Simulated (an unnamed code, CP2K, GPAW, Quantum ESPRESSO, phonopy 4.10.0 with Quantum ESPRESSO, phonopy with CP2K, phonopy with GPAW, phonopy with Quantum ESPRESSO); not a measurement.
System: SiBi, space group Fm-3m.

It takes space group Fm-3m (No. 225, cubic). Conventional cell: a = 5.755 Å, b = 5.755 Å, c = 5.755 Å, α = 90.00°, β = 90.00°, γ = 90.00°. Nearest to Si lie 6 Bi at 2.88 Å. Nearest to Bi lie 6 Si at 2.88 Å. Farther neighbours are not listed.

```xyz
2
Lattice="2.0346 1.1747 3.3225 -2.0346 1.1747 3.3225 0.0000 -2.3494 3.3225" Properties=species:S:1:pos:R:3 pbc="T T T"
Si    0.0000    0.0000    0.0000
Bi    0.0000    0.0000    4.9838
```

Level of theory: DFT LDA, scalar-relativistic, plane waves, JTH PAW pseudopotentials, in phonopy 4.10.0 with Quantum ESPRESSO 7.5. Run with X LDA, P JTH PAW, cutoff 40 Ry, smearing width 0.00735 Ry, 12×12×12 k-mesh, own relaxed cell on, 1×1×1 supercell, displacement 0.02 Å, n displaced cells 2.

No LO-TO term; unit eigenvectors of the mass-weighted matrix.

**Question.** Predict the vibrational modes at Γ.

2 atoms give 6 modes, of which three are translations at zero and 3 are optical. In the optical mode the centre of mass rests, so Si takes the share M(Bi)/(M(Si) + M(Bi)) = 88 % of the kinetic energy. The highest mode in this list at Γ lies at 138.2 cm⁻¹.

The modes at Γ (shares of kinetic energy by element, %):

| mode | frequency (cm⁻¹) | symmetry | Si % | Bi % |
| --- | --- | --- | --- | --- |
| 1 | 0.0 | T1u | 12 | 88 |
| 2 | 0.0 | T1u | 12 | 88 |
| 3 | 0.0 | T1u | 12 | 88 |
| 4 | 138.2 | T1u | 88 | 12 |
| 5 | 138.2 | T1u | 88 | 12 |
| 6 | 138.2 | T1u | 88 | 12 |

Displacements in mode 6 (138.2 cm⁻¹), the largest set to 1:
```
Si1  0.00  1.00  0.00
Bi2  0.00 -0.13  0.00
```

The run (Quantum ESPRESSO, forces on displaced supercells, LDA, SiBi, 2 atoms, k-mesh 12×12×12, supercell 1×1×1) took 91 s on 4 threads of Arm Neoverse V1, shared host.

[Host names and launcher messages were left out of these logs when they were recorded.]

[Logs are printed without paths, hosts, clocks, repeated set-up lines and the standing remarks that a program may print on its own settings, such as how far it seeks lower states.]

[Hosts, paths, dates, database ids (printed as entryN), source tags and the programs' standing remarks are cut or masked in the printed files.]
